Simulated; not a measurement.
## Simulated STM of Cu(531)

What would an STM show on Cu(531) at several biases?

Main program and level: unnamed code; plane-wave DFT, PBE-D3(BJ), built-in PAW, in the first sound run; inputs show where later runs differ.

Report form: the programs' logs are mostly left out.

### 1. The starting structure

The cell holds 11 atoms: 11 Cu. Cell: a = 4.421 Å, b = 4.421 Å, c = 23.102 Å, α = 90.0°, β = 90.0°, γ = 99.6°. Vacuum lies along c.

### 2. Relaxing the slab

The structure is relaxed first, because levels and dipoles at a surface follow the positions of the outer atoms.

input.yaml reads:

```yaml
crystal:
  lattice:
    - [4.42132899, 0.0, 0.0]
    - [-0.73688816, 4.35948917, 0.0]
    - [0.0, 0.0, 23.1020137191]
  atoms:
    - { symbol: Cu, position: [0.77142857, 0.62857143, 0.3679332938] }
    - { symbol: Cu, position: [0.02857143, 0.17142857, 0.394346635] }
    - { symbol: Cu, position: [0.28571429, 0.71428571, 0.4207599763] }
    - { symbol: Cu, position: [0.54285714, 0.25714286, 0.4471733175] }
    - { symbol: Cu, position: [0.8, 0.8, 0.4735866588] }
    - { symbol: Cu, position: [0.05714286, 0.34285714, 0.5] }
    - { symbol: Cu, position: [0.31428571, 0.88571429, 0.5264133412] }
    - { symbol: Cu, position: [0.57142857, 0.42857143, 0.5528266825] }
    - { symbol: Cu, position: [0.82857143, 0.97142857, 0.5792400237] }
    - { symbol: Cu, position: [0.08571429, 0.51428571, 0.605653365] }
    - { symbol: Cu, position: [0.34285714, 0.05714286, 0.6320667062] }
kpoints:
  mp_grid: { grid: [7, 7, 1] }
hamiltonian:
  xc: pbe
  dispersion: d3bj
scf:
  occupations: { method: fermi_dirac, width: 0.1 }
  convergence: { dr2_threshold: 1.0e-08 }
efield:
  axis: 3
  dipole_correction: true
  ramp_position: 0.97
  ramp_width: 0.06
relax:
  f_tol: 0.015
  max_steps: 90
  constraints: [{ sites: [0, 1, 2] }]
output:
  write_potential: true
  write_density: true
  volumetric_format: npy
```

Launch:

```console
dft run input.yaml --threads 4 --pin off --max-ram 6144MiB --backend cpu --events-out ev --progress --plain --runs-dir out
```

It took 3.3 min on 4 threads of Arm Neoverse V2, shared host; peak memory 1.8 GiB; 13 min of CPU time.

The steps of the relaxation:

| step | energy less that of the first step (eV) | largest force component (eV/Å) |
| --- | --- | --- |
| 1 | 0.0000 | 0.7637 |
| 2 | -0.0746 | 0.4647 |
| 3 | -0.1177 | 0.0889 |
| 4 | -0.1189 | 0.0067 |

The atoms that moved most (Å):

```csv
atom,dx,dy,dz,length
Cu11,-0.024,0.006,-0.247,0.248
Cu10,-0.006,0.004,-0.143,0.143
Cu4,-0.009,-0.013,-0.103,0.104
Cu7,0.010,-0.004,-0.088,0.088
Cu5,-0.008,-0.005,-0.077,0.078
Cu9,-0.012,-0.005,-0.073,0.074
Cu8,0.018,0.025,-0.065,0.072
Cu6,-0.002,-0.015,-0.064,0.066
```

This step gave:

```
energy at zero smearing        : -72877.2610 eV
work function, upper face      : 4.195 eV
work function, lower face      : 4.128 eV
dipole along the normal        : -0.007113 e·Å
step between the vacuum levels : 0.06680 eV
```

The relaxation took 4 steps and lowered the energy by 0.12 eV; the largest force on the free atoms ends at 0.0067 eV/Å.

The work function of the upper face is 4.19 eV.

### 3. Band densities for the images

This step: plane-wave DFT, PBE-D3(BJ), built-in PAW; Tersoff-Hamann images.

In the Tersoff-Hamann model the current follows the density of the states between the Fermi level and the bias, at the tip's place. That density is a faint tail, so the mesh is dense, empty bands are added and converged tightly, and narrow windows give the spectrum.

input.yaml reads:

```yaml
crystal:
  lattice:
    - [4.42132899, 0.0, 0.0]
    - [-0.73688816, 4.35948917, 0.0]
    - [0.0, 0.0, 23.1020137191]
  atoms:
    - { symbol: Cu, position: [0.77142857, 0.62857143, 0.3679332938] }
    - { symbol: Cu, position: [0.02857143, 0.17142857, 0.394346635] }
    - { symbol: Cu, position: [0.28571429, 0.71428571, 0.4207599763] }
    - { symbol: Cu, position: [0.540218348, 0.2541797715, 0.4427320327] }
    - { symbol: Cu, position: [0.7980043556, 0.798749964, 0.4702521161] }
    - { symbol: Cu, position: [0.0560323535, 0.3393779987, 0.4972435103] }
    - { symbol: Cu, position: [0.3163069256, 0.8847879272, 0.5226222077] }
    - { symbol: Cu, position: [0.5763491783, 0.4343050694, 0.5499973998] }
    - { symbol: Cu, position: [0.825581601, 0.9703653663, 0.576071802] }
    - { symbol: Cu, position: [0.0844759737, 0.5152029257, 0.5994703644] }
    - { symbol: Cu, position: [0.3376237446, 0.0585144033, 0.6213701862] }
kpoints:
  mp_grid: { grid: [14, 14, 1] }
hamiltonian:
  xc: pbe
  dispersion: d3bj
scf:
  occupations: { method: fermi_dirac, width: 0.05 }
  convergence: { dr2_threshold: 1.0e-09 }
  n_extra_bands: 23
efield:
  axis: 3
  dipole_correction: true
  ramp_position: 0.97
  ramp_width: 0.06
output:
  band_densities:
    - { e_range: [-0.3, 0] }
    - { e_range: [-1.0, 0] }
    - { e_range: [-2.0, 0] }
    - { e_range: [0, 0.3] }
    - { e_range: [0, 1.0] }
    - { e_range: [0, 2.0] }
    - { e_range: [-2.0, -1.8] }
    - { e_range: [-1.8, -1.6] }
    - { e_range: [-1.6, -1.4] }
    - { e_range: [-1.4, -1.2] }
    - { e_range: [-1.2, -1.0] }
    - { e_range: [-1.0, -0.8] }
    - { e_range: [-0.8, -0.6] }
    - { e_range: [-0.6, -0.4] }
    - { e_range: [-0.4, -0.2] }
    - { e_range: [-0.2, 0.0] }
    - { e_range: [0.0, 0.2] }
    - { e_range: [0.2, 0.4] }
    - { e_range: [0.4, 0.6] }
    - { e_range: [0.6, 0.8] }
    - { e_range: [0.8, 1.0] }
    - { e_range: [1.0, 1.2] }
    - { e_range: [1.2, 1.4] }
    - { e_range: [1.4, 1.6] }
    - { e_range: [1.6, 1.8] }
    - { e_range: [1.8, 2.0] }
  band_residual_tolerance: 0.0001
  dos: { projected: true, e_range: [-5, 4] }
  write_potential: true
  write_density: true
  volumetric_format: npy
```

The job ended after 5.3 min (4 threads; peak memory 5.4 GiB).

Numbers from this step:

| Property | Result |
| --- | --- |
| energy at zero smearing | -72877.2509 eV |
| work function, upper face | 4.179 eV |
| work function, lower face | 4.114 eV |
| dipole along the normal | -0.006916 e·Å |
| decay constant at -0.3 V | 1.190 Å⁻¹ |
| decay constant at -1 V | 1.228 Å⁻¹ |
| decay constant at -2 V | 1.248 Å⁻¹ |
| decay constant at +0.3 V | 1.021 Å⁻¹ |
| decay constant at +1 V | 1.017 Å⁻¹ |
| decay constant at +2 V | 1.018 Å⁻¹ |
| step between the vacuum levels | 0.06495 eV |

Tip height over the top atom over a1 and a2. Constant current at the density 4.560e-05 e/Å^3, sample bias +0.3 V.

Values in Å, 12 rows by 16 columns, each cell a mean:
```
3.54 3.58 3.60 3.62 3.62 3.62 3.60 3.57 3.53 3.50 3.46 3.44 3.43 3.44 3.47 3.51
3.52 3.56 3.58 3.59 3.59 3.58 3.56 3.53 3.50 3.46 3.43 3.41 3.40 3.42 3.45 3.49
3.50 3.52 3.55 3.56 3.55 3.54 3.52 3.49 3.45 3.41 3.38 3.37 3.37 3.39 3.42 3.46
3.47 3.50 3.51 3.52 3.52 3.51 3.48 3.45 3.41 3.38 3.35 3.34 3.35 3.37 3.40 3.44
3.45 3.48 3.49 3.50 3.50 3.48 3.46 3.43 3.39 3.36 3.34 3.33 3.34 3.36 3.39 3.42
3.45 3.47 3.49 3.50 3.50 3.48 3.46 3.44 3.41 3.38 3.35 3.34 3.35 3.36 3.39 3.42
3.46 3.49 3.50 3.52 3.52 3.51 3.49 3.47 3.44 3.41 3.39 3.37 3.37 3.38 3.41 3.43
3.48 3.51 3.53 3.55 3.55 3.55 3.53 3.51 3.48 3.45 3.43 3.41 3.40 3.41 3.43 3.45
3.51 3.54 3.57 3.58 3.59 3.59 3.58 3.56 3.53 3.50 3.47 3.44 3.43 3.44 3.45 3.48
3.54 3.57 3.59 3.61 3.62 3.62 3.61 3.59 3.56 3.52 3.49 3.46 3.45 3.46 3.47 3.50
3.55 3.59 3.61 3.63 3.64 3.64 3.62 3.60 3.57 3.53 3.50 3.47 3.46 3.46 3.48 3.52
3.55 3.59 3.62 3.63 3.64 3.64 3.62 3.60 3.56 3.52 3.49 3.46 3.45 3.46 3.48 3.52
```
Columns: a1 from 0 to 0.967; rows upwards: a2 from 0 to 0.967.

Tip height over the top atom over a1 and a2. Constant current at the density 1.670e-04 e/Å^3, sample bias +1 V.

Ten even steps from '0' (3.26 Å) to '9' (3.68 Å), each cell a mean:
```
678889999999887765544333334456
677888999988877655443333334455
667788888888776554332222233445
566777888777665543322111223345
556677777776655433211111122344
455666666665544322110000112234
445566666655443321100000011233
445555555554433221000000011223
344555555554433211000000011223
344555555554433221100000011223
344555555554443321110000011223
444555566555544332211111112233
445556666666554433222111122233
455666677766665544332222222334
556677777777766554433322233344
566777888888777665443333333445
667788888888887766544433334455
677888999999888776554443344455
677889999999988776654444444556
778899999999988776655444444556
778899999999988776554444444556
778899999999988766554433344556
```
Columns: a1 from 0 to 0.967; rows upwards: a2 from 0 to 0.967.

Tip height over the top atom over a1 and a2. Constant current at the density 7.900e-06 e/Å^3, sample bias -0.3 V.

Ten even steps from '0' (3.33 Å) to '9' (3.62 Å), each cell a mean:
```
678899999999887765544333334456
678899999998877655433322334456
677889999988776554332222233455
677888888887765443221111223455
667788888776654432211111223445
667777777766544321100001123345
566777776665433211000001123345
566677766654432110000001123345
566666666554322110000001123345
566666665544322110000011223445
566666665544332111000111233445
566666666554433221111122334455
666666666655443332222223334455
666677776665554433333333344455
667777777776665544443333444555
667777888777766655444444444556
677788888888777665554444445556
677888999988887766555444445556
677889999999888776655444445556
778899999999988776655444444556
778899999999988776654444444556
778899999999988766554433344556
```
Columns: a1 from 0 to 0.967; rows upwards: a2 from 0 to 0.967.

Tip height over the top atom over a1 and a2. Constant current at the density 5.288e-05 e/Å^3, sample bias -2 V.

Ten even steps from '_' (3.31 Å) to '@' (3.66 Å), each cell a mean:
```
++**####%%%%@@@@@@@@@@@@@@%%%%####**++====----::::::----==++
++**####%%%%@@@@@@@@@@@@%%%%####**++++==----::::::::----====
++****####%%%%%%%%%%%%%%%%####**++++==----::::::::::::--====
++++****####%%%%%%%%%%####****++++==--::::..........::----==
==++****################****++====--::::............::::--==
==++++********##********++++====--::::....________....::----
====++++++**********++++++==----::....____________....::::--
--====++++++++++++++++====----::::..________________..::::--
--======++++++++++++======--::::....______________....::::--
--======++++++++++======----::::....______________....::::--
--========++++++++++======----::::....____________....::::--
--======++++++++++++++======----::::..................::::--
--====++++++++++++++++++++======----::::............::::----
======++++++************++++++====------::::::::::::::::----
====++++******##########******++++====------::::::::::------
==++++****##################******++++====----::::::------==
++++****######%%%%%%%%%%%%%%####****++++====------------====
++++**####%%%%%%@@@@@@@@%%%%%%####****++====------------====
++****##%%%%%%@@@@@@@@@@@@%%%%%%####**++++====----------====
++**####%%%%@@@@@@@@@@@@@@@@%%%%####**++++====--------====++
++**####%%@@@@@@@@@@@@@@@@@@%%%%####**++++==----------====++
++**##%%%%@@@@@@@@@@@@@@@@@@%%%%##****++====------------==++
```
Columns: a1 from 0 to 0.967; rows upwards: a2 from 0 to 0.967.

Density over a1 and a2. Constant height 3.5 Å over the top atom, sample bias -0.3 V.

Ten even steps from '0' (0.54 × 1e-5 e/Å³) to '9' (1.07 × 1e-5 e/Å³), each cell a mean:
```
567889999998876654332222223345
567788999988776544322222223344
567788888887665443221111122344
566778888776654332111111122334
556677777665543321110001112334
456667766655432211000000112234
455666665544322110000000112234
455566555443321100000000112234
455555554433221100000000112234
445555554433221100000001112334
445555554433221100000001122334
455555554443322111111111222334
455555555444332221111112223344
555566665554443322222222233344
555666666665544433322222333444
556667777766655444333333333444
566777788777766554433333333445
566778888888776655444333333445
567788899998877665544333333445
567789999999887665544333333445
567889999999887665443333333445
567889999999887655433322233345
```
Columns: a1 from 0 to 0.967; rows upwards: a2 from 0 to 0.967.

Table of local density of states 4 A over the top atom by energy, zero at the Fermi level; values in e/(Å³ eV):

```
energy (eV)  mean over the cell  over Cu (atom 11)
      -1.90              5.0e-6             6.4e-6
      -1.70              6.2e-6             9.7e-6
      -1.50              7.2e-6             1.2e-5
      -1.30              1.7e-5             2.4e-5
      -1.10              9.2e-6             1.4e-5
      -0.90              6.2e-6             9.7e-6
      -0.70              6.9e-6             7.7e-6
      -0.50              4.9e-6             6.0e-6
      -0.30              7.8e-6             1.0e-5
      -0.10              5.9e-6             7.2e-6
       0.10              4.8e-5             6.1e-5
       0.30              5.3e-5             6.5e-5
       0.50              8.4e-5             1.1e-4
       0.70              5.8e-5             8.0e-5
       0.90              6.1e-5             9.5e-5
       1.10              5.7e-5             8.5e-5
       1.30              4.2e-5             5.7e-5
       1.50              7.1e-5             9.4e-5
       1.70              4.0e-5             5.2e-5
       1.90              4.3e-5             6.5e-5
```

States from -0.3 to 0 eV. The planar mean of the window's density by height over the top atom:

| height over the top atom (Å) | planar mean of the window's density (e/Å³) |
| --- | --- |
| 1.50 | 7.4e-4 |
| 1.75 | 4.3e-4 |
| 2.00 | 2.5e-4 |
| 2.25 | 1.4e-4 |
| 2.50 | 8.1e-5 |
| 2.75 | 4.6e-5 |
| 3.00 | 2.6e-5 |
| 3.25 | 1.4e-5 |
| 3.50 | 7.9e-6 |
| 3.75 | 4.4e-6 |
| 4.00 | 2.4e-6 |
| 4.25 | 1.3e-6 |
| 4.50 | 7.3e-7 |
| 4.75 | 4.0e-7 |
| 5.00 | 2.2e-7 |
| 5.25 | 1.2e-7 |
| 5.50 | 6.7e-8 |
| 5.75 | 3.7e-8 |
| 6.00 | 2.1e-8 |
| 6.25 | 1.1e-8 |
| 6.50 | 6.4e-9 |
| 6.75 | 3.6e-9 |
| 7.00 | 2.0e-9 |

Projected DOS per atom over height of the atomic layer and energy from the Fermi level. Layers: Cu Cu Cu Cu Cu Cu Cu Cu Cu Cu Cu from below.

Ten even steps from '_' (0.04 states/eV) to '@' (6.51 states/eV), each cell a mean:
```
______________________
______________________
______________________
______________________
______________________
______________________
______________________
______________________
______________________
______________________
______________________
______________________
..__________________..
@@##++====++====++##%%
%%**++++==++==++++##%%
****++==========++**++
++++++++++++==++++====
--==++++======++++====
..::------::--==--::::
__..::--==--==--::....
__....::--::--::....__
____....::::::....____
```
Columns: height of the atomic layer (Å) from 8.5 to 14.4 (not evenly spaced); rows upwards: energy from the Fermi level (eV) from -4.97 to 3.92.

Band density in the cb plane at fractional x = 0.056, with atoms of Cu within 0.2 Å of it.

Values in units of 1e-2 Å⁻³, 7 rows by 16 columns, each cell a mean:
```
0.0 0.0 0.0 0.0 0.2 0.6 0.5 0.4 0.4 0.4 0.5 0.4 0.1 0.0 0.0 0.0
0.0 0.0 0.0 0.0 0.3 0.5 0.4 0.4 0.4 0.4 0.6 0.5 0.1 0.0 0.0 0.0
0.0 0.0 0.0 0.0 0.3 0.4 0.4 0.4 0.5 0.4 2.2 0.7 0.1 0.0 0.0 0.0
0.0 0.0 0.0 0.0 0.2 0.5 0.4 0.5 1.4 0.3 5.4 1.1 0.1 0.0 0.0 0.0
0.0 0.0 0.0 0.0 0.3 0.9 0.7 1.1 7.4 0.4 0.8 0.6 0.1 0.0 0.0 0.0
0.0 0.0 0.0 0.0 0.3 3.8 3.1 0.5 1.2 0.4 0.5 0.4 0.1 0.0 0.0 0.0
0.0 0.0 0.0 0.0 0.3 1.3 1.1 0.4 0.4 0.4 0.4 0.4 0.1 0.0 0.0 0.0
```
Columns run along c (16.0 Å, from fractional 0.15 to 0.84 of the cell), rows up along b (4.4 Å). Atoms in or near the plane, at fractional coordinates: Cu at (0.39, 0.17), Cu at (0.50, 0.34), Cu at (0.60, 0.52).

[end of part 1 of 2]

[Logs are printed without paths, hosts, clocks, repeated set-up lines and the standing remarks that a program may print on its own settings, such as how far it seeks lower states.]

[Hosts, paths, dates, database ids (printed as entryN), source tags and the programs' standing remarks are cut or masked in the printed files.]
